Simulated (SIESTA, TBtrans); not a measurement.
# Green-function transport: 5 atomic layers of Ge(001), Ge-terminated, between Pt(100) leads (relaxed at zero bias, lead layers held), part 2 of 2

A study of how the conductance of 5 atomic layers of Ge(001), Ge-terminated, between Pt(100) leads (relaxed at zero bias, lead layers held) changes with the level of theory. The current runs along the third cell vector; the first and last atoms are layers of the leads.

SIESTA 5.4.2 and TBtrans 5.4.2; PBE, numerical atomic orbitals (DZP), PseudoDojo norm-conserving files converted to PSML; other levels are named step by step (the session's first sound run).

So far, transmission at the Fermi level: step 5 (T(E) at 0 V, case PBE, DZP, periodic) 0.544. Also open channels of the lead: step 5 4.12.

## 6. Self-consistent junction, 0 V, case basis SZP

This step: PBE, numerical atomic orbitals (SZP), PseudoDojo norm-conserving files converted to PSML; periodic run of the junction (SIESTA 5.4.2).

Changed here: basis SZP. A smaller basis is cheaper as a rule and a larger one more complete; the conductance shows what that is worth. The electrode was run again at this level first.

Input file DEV.fdf:

```
SystemLabel DEV
NumberOfAtoms 31
NumberOfSpecies 2
%block ChemicalSpeciesLabel
  1 78 Pt
  2 32 Ge
%endblock ChemicalSpeciesLabel
LatticeConstant 1.0 Ang
%block LatticeVectors
  3.970000 0.000000 0.000000
  0.000000 3.970000 0.000000
  0.000000 0.000000 33.192035
%endblock LatticeVectors
AtomicCoordinatesFormat Ang
%block AtomicCoordinatesAndAtomicSpecies
  0.000000 0.000000 0.992500 1
  1.985000 1.985000 0.992500 1
  1.985000 0.000000 2.977500 1
  0.000000 1.985000 2.977500 1
  0.000000 0.000000 4.962500 1
  1.985000 1.985000 4.962500 1
  1.985000 0.000000 6.947500 1
  0.000000 1.985000 6.947500 1
  0.000000 0.000000 8.896893 1
  1.985000 1.985000 8.883061 1
  1.985000 0.000000 10.836361 1
  0.000000 1.985000 10.932402 1
  0.000000 -0.000000 12.463194 2
  1.985000 0.000000 14.123707 2
  1.985000 1.985000 15.604927 2
  -0.000000 1.985000 17.086578 2
  -0.000000 0.000000 18.749866 2
  1.985000 -0.000000 20.285598 1
  -0.000000 1.985000 20.384406 1
  -0.000000 0.000000 22.331207 1
  1.985000 1.985000 22.343436 1
  1.985000 0.000000 24.305020 1
  0.000000 1.985000 24.285480 1
  0.000000 0.000000 26.244535 1
  1.985000 1.985000 26.244535 1
  1.985000 0.000000 28.229535 1
  0.000000 1.985000 28.229535 1
  0.000000 0.000000 30.214535 1
  1.985000 1.985000 30.214535 1
  1.985000 0.000000 32.199535 1
  0.000000 1.985000 32.199535 1
%endblock AtomicCoordinatesAndAtomicSpecies
XC.Functional GGA
XC.Authors PBE
PAO.BasisSize SZP
PAO.EnergyShift 0.01 Ry
PAO.SplitNorm 0.15
Mesh.Cutoff 300 Ry
ElectronicTemperature 300 K
Spin non-polarized
MaxSCFIterations 200
SCF.MustConverge true
SCF.DM.Tolerance 0.0001
SCF.H.Tolerance 0.001 eV
SCF.Mixer.Method Pulay
SCF.Mixer.Weight 0.05
SCF.Mixer.History 10
WriteMullikenPop 1
%block kgrid.MonkhorstPack
  8 0 0 0.0
  0 8 0 0.0
  0 0 2 0.0
%endblock kgrid.MonkhorstPack
%block TS.Elecs
  Left
  Right
%endblock TS.Elecs
%block TS.Elec.Left
  HS ELEC.TSHS
  DM-init bulk
  chemical-potential Left
  semi-inf-direction -A3
  electrode-position 1
  bulk true
  Eta 0.0001 eV
  Out-of-core true
  tbt.Out-of-core false
%endblock TS.Elec.Left
%block TS.Elec.Right
  HS ELEC.TSHS
  DM-init bulk
  chemical-potential Right
  semi-inf-direction +A3
  electrode-position end -1
  bulk true
  Eta 0.0001 eV
  Out-of-core true
  tbt.Out-of-core false
%endblock TS.Elec.Right
%block TS.ChemPots
  Left
  Right
%endblock TS.ChemPots
%block TS.ChemPot.Left
  mu V/2
  contour.eq
    begin
      C-Left
      T-Left
    end
%endblock TS.ChemPot.Left
%block TS.Contour.C-Left
  part circle
  from -120.0 eV + V/2 to -10 kT + V/2
  points 40
  method g-legendre
%endblock TS.Contour.C-Left
%block TS.Contour.T-Left
  part tail
  from prev to inf
  points 10
  method g-fermi
%endblock TS.Contour.T-Left
%block TS.ChemPot.Right
  mu -V/2
  contour.eq
    begin
      C-Right
      T-Right
    end
%endblock TS.ChemPot.Right
%block TS.Contour.C-Right
  part circle
  from -120.0 eV - V/2 to -10 kT - V/2
  points 40
  method g-legendre
%endblock TS.Contour.C-Right
%block TS.Contour.T-Right
  part tail
  from prev to inf
  points 10
  method g-fermi
%endblock TS.Contour.T-Right
TS.Elecs.Neglect.Principal true
TS.Contours.Eq.Pole 2.5 eV
%block TS.Contours.nEq
  neq
%endblock TS.Contours.nEq
%block TS.Contour.nEq.neq
  part line
  from -|V|/2 - 5 kT to |V|/2 + 5 kT
  delta 0.02 eV
  method mid-rule
%endblock TS.Contour.nEq.neq
Diag.ParallelOverK true
SaveElectrostaticPotential true
DM.UseSaveDM true
SolutionMethod diagon
TS.HS.Save true
```

Started as:

```console
$ OMP_NUM_THREADS=1 mpirun -n 4 siesta DEV.fdf > szp.scf0.out
```

It took 7 min on 4 MPI ranks of Arm Neoverse N1, shared host; peak memory 1.2 GiB.

Numbers from this step:

```
free energy  : -104506.1720 eV
Fermi energy : -2.561 eV
orbitals     : 408
lead step    : -0.02793 eV
```

Counted from each run's Fermi level, the end layer's on-site energies lie 0.028 eV from those of the bulk electrode, a small step on average. The largest force on an atom between the electrode layers is 0.32 eV/Å.

## 7. Transmission at zero bias, case basis SZP

This step: PBE, numerical atomic orbitals (SZP), PseudoDojo norm-conserving files converted to PSML; Hamiltonian of the periodic cell between leads' self-energies (TBtrans 5.4.2).

Input file TBT.fdf:

```
TS.Voltage 0 eV
TBT.HS DEV.TSHS
%block TBT.k
  14 0 0 0.0
  0 14 0 0.0
  0 0 1 0.0
%endblock TBT.k
%block TBT.Contour.line
  from -1.02 eV to 1.02 eV
  delta 0.04 eV
  method mid-rule
%endblock TBT.Contour.line
TBT.T.Bulk true
TBT.DOS.Gf true
TBT.T.Eig 0
TBT.Elecs.Eta 0.0001 eV
%include DEV.fdf
```

Started as:

```console
$ OMP_NUM_THREADS=1 mpirun -n 4 tbtrans TBT.fdf > szp.tbt0.out
```

It took 4.5 min on 4 MPI ranks; peak memory 0.2 GiB.

Numbers from this step:

| Quantity | Value |
| --- | --- |
| transmission at the Fermi level | 0.5306 |
| open channels of the lead | 4.175 |
| conductance | 0.5441 G₀ |
| conductance per area | 2.67e14 S/m² |

One spin. Transmission against energy, zero at the Fermi level:

| energy (eV) | transmission |
| --- | --- |
| -1.000 | 0.667 |
| -0.920 | 0.648 |
| -0.880 | 0.623 |
| -0.800 | 0.570 |
| -0.720 | 0.602 |
| -0.640 | 0.585 |
| -0.600 | 0.605 |
| -0.520 | 0.641 |
| -0.440 | 0.590 |
| -0.360 | 0.631 |
| -0.320 | 0.645 |
| -0.280 | 0.645 |
| -0.240 | 0.622 |
| -0.160 | 0.607 |
| -0.120 | 0.582 |
| -0.040 | 0.559 |
| 0.000 | 0.531 |
| 0.040 | 0.547 |
| 0.120 | 0.501 |
| 0.160 | 0.496 |
| 0.240 | 0.514 |
| 0.320 | 0.481 |
| 0.360 | 0.416 |
| 0.440 | 0.459 |
| 0.480 | 0.499 |
| 0.520 | 0.493 |
| 0.600 | 0.438 |
| 0.640 | 0.471 |
| 0.720 | 0.477 |
| 0.800 | 0.507 |
| 0.880 | 0.512 |
| 0.920 | 0.524 |
| 1.000 | 0.559 |

The conductance is 0.544 G0, 2.2 % under that of the case PBE, DZP, periodic. Per area that is a resistance of 0.00374 Ω µm², or 3.24 fΩ m² once the contact resistance of the lead's 4.110 channels (thermal mean) is taken off.

## 8. The ladder of levels

This step: transmission of one junction over levels of basis, functional and code, with cost (SIESTA post-processed).

The levels are set side by side. They share one geometry, unless a row names other leads, so they differ by the settings that each row names.

Times from shared hosts. Ladder, by row:

| level | program | T at E_F, sum over listed spins | conductance (G0) | r.m.s. of T(E) from the first row | core-minutes, all zero-bias steps |
| --- | --- | --- | --- | --- | --- |
| PBE, DZP, periodic | TBtrans | 0.5442 | 0.5561 | 0 | 121.6 |
| basis SZP | TBtrans | 0.5306 | 0.5441 | 0.01559 | 47.55 |

1e-10 stands for smaller values and for energies where a level's lead has no channel. Transmission against energy, zero at the Fermi level:

| energy (eV) | PBE, DZP, periodic | basis SZP |
| --- | --- | --- |
| -1.000 | 0.649 | 0.667 |
| -0.960 | 0.658 | 0.661 |
| -0.920 | 0.650 | 0.648 |
| -0.880 | 0.619 | 0.623 |
| -0.800 | 0.587 | 0.570 |
| -0.720 | 0.618 | 0.602 |
| -0.640 | 0.583 | 0.585 |
| -0.600 | 0.608 | 0.605 |
| -0.520 | 0.637 | 0.641 |
| -0.440 | 0.598 | 0.590 |
| -0.360 | 0.648 | 0.631 |
| -0.320 | 0.656 | 0.645 |
| -0.280 | 0.656 | 0.645 |
| -0.240 | 0.626 | 0.622 |
| -0.160 | 0.618 | 0.607 |
| -0.120 | 0.593 | 0.582 |
| -0.040 | 0.564 | 0.559 |
| 0.000 | 0.544 | 0.531 |
| 0.040 | 0.560 | 0.547 |
| 0.120 | 0.530 | 0.501 |
| 0.160 | 0.508 | 0.496 |
| 0.240 | 0.511 | 0.514 |
| 0.320 | 0.496 | 0.481 |
| 0.360 | 0.424 | 0.416 |
| 0.440 | 0.478 | 0.459 |
| 0.480 | 0.514 | 0.499 |
| 0.520 | 0.476 | 0.493 |
| 0.600 | 0.492 | 0.438 |
| 0.640 | 0.494 | 0.471 |
| 0.720 | 0.503 | 0.477 |
| 0.800 | 0.518 | 0.507 |
| 0.880 | 0.527 | 0.512 |
| 0.920 | 0.541 | 0.524 |
| 1.000 | 0.563 | 0.559 |

## 9. Summary of results

- conductance, PBE, DZP, periodic: 0.556 G₀
- conductance, basis SZP: 0.544 G₀
- largest force component left on a free atom in the relaxation shown, at its settings: 0.0605 eV/Å

In words: The conductance is 0.556 G0 by PBE, DZP, periodic and spans 0.544 (basis SZP) to 0.556 G0 (PBE, DZP, periodic) over the 2 levels of the ladder counted here; side tests aren't counted. So the choice hardly matters here. In the case PBE, DZP, periodic the junction passes 14 % of what the lead's channels allow. Among rungs that give a conductance the cost spans 48 to 122 core-minutes on shared hosts, where costs within about 30 % count as alike and the number of cycles enters too; among the ladder's rungs the cheapest within 10 % of the conductance by PBE, DZP, periodic is basis SZP, a match at the Fermi level that need not hold over the whole curve. The transverse mesh and the energy step were not refined, so the conductance is not shown to be converged. The barrier is strained to the lead's lattice, with one termination and registry; semilocal functionals give it too small a gap. Spin-orbit coupling is left out. Of the session's 8 records, 1 is not shown: repeated electrode runs and relaxations, cycles of the same form as earlier ones, some side tests of settings, or summaries that rest on unsound runs.

[Logs are printed without paths, hosts, clocks, repeated set-up lines and the standing remarks that a program may print on its own settings, such as how far it seeks lower states.]

[Hosts, paths, dates, database ids (printed as entryN), source tags and the programs' standing remarks are cut or masked in the printed files.]
